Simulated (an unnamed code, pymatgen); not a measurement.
# From a powder pattern to the unit cell

The list is the powder pattern of one crystalline phase, taken with Cu Kα (mean) X-rays, λ = 1.54184 Å. It contains Bi and P.

The pattern is calculated, not measured: kinematic powder X-ray diffraction, neutral independent atoms without anomalous dispersion, Lorentz-polarisation factor of an unpolarised beam without monochromator (pymatgen; isotropic B of 0.49 Å² (Bi) and 0.88 Å² (P)). Listed are lines of intensity 0.1 or more between 10° and 80°.

| 2θ (°) | I |
| --- | --- |
| 26.389 | 100.0 |
| 30.563 | 96.0 |
| 43.769 | 70.3 |
| 51.835 | 49.1 |
| 54.324 | 24.2 |
| 63.624 | 11.1 |
| 70.119 | 19.6 |
| 72.222 | 30.1 |

**Task.** Index the lines, give the cell and say what the absences tell of the space group.

Take 1/d² = (2 sin θ/λ)² for each line. The values are whole multiples N of one number, 0.029221 Å⁻², so the metric is cubic with N = h² + k² + l².

```
2θ (°)  1/d² (Å⁻²)   N  hkl  a = d√N (Å)
26.389     0.08767   3  111       5.8499
30.563     0.11688   4  200       5.8500
43.769     0.23377   8  220       5.8499
51.835     0.32144  11  311       5.8499
54.324     0.35065  12  222       5.8499
63.624     0.46754  16  400       5.8499
70.119     0.55520  19  331       5.8499
72.222     0.58443  20  420       5.8499
```

Cell: a = 5.8499 Å; volume 200.2 Å³.

All indices obey h, k, l all odd or all even, so the lattice is face-centred (F). The space group sets no further condition on zones or rows. Absences alone leave F23, Fm-3, F432, F-43m and Fm-3m; intensities must choose among them.

The lines alone don't give the cell's content. In the model, 4 formula units of BiP fill the cell, 25.0 Å³ a site, density 7.96 g/cm³.

The pattern was computed from this structure, BiP, Fm-3m (no. 225):

| site | atom | x | y | z |
| --- | --- | --- | --- | --- |
| 4b | Bi | 1/2 | 0 | 0 |
| 4a | P | 0 | 0 | 0 |

The structure is made up (other elements in a known structure type) and was relaxed with DFT (PBE) in that symmetry; it need not be stable.

Wall times of the underlying runs (BiP), all on 4 threads of Intel Xeon Platinum 8488C (Sapphire Rapids), shared host:

| program | run | level | atoms | k-mesh | cutoff | wall time |
| --- | --- | --- | --- | --- | --- | --- |
| pymatgen | X-ray powder pattern | – | – | – | – | 1.2 s |
| unnamed code | cell relaxation | PBE | 2 | 8×8×8 | 420 eV | 1.3 s |

[Logs are printed without paths, hosts, clocks, repeated set-up lines and the standing remarks that a program may print on its own settings, such as how far it seeks lower states.]

[A formula made up here can match a known compound.]
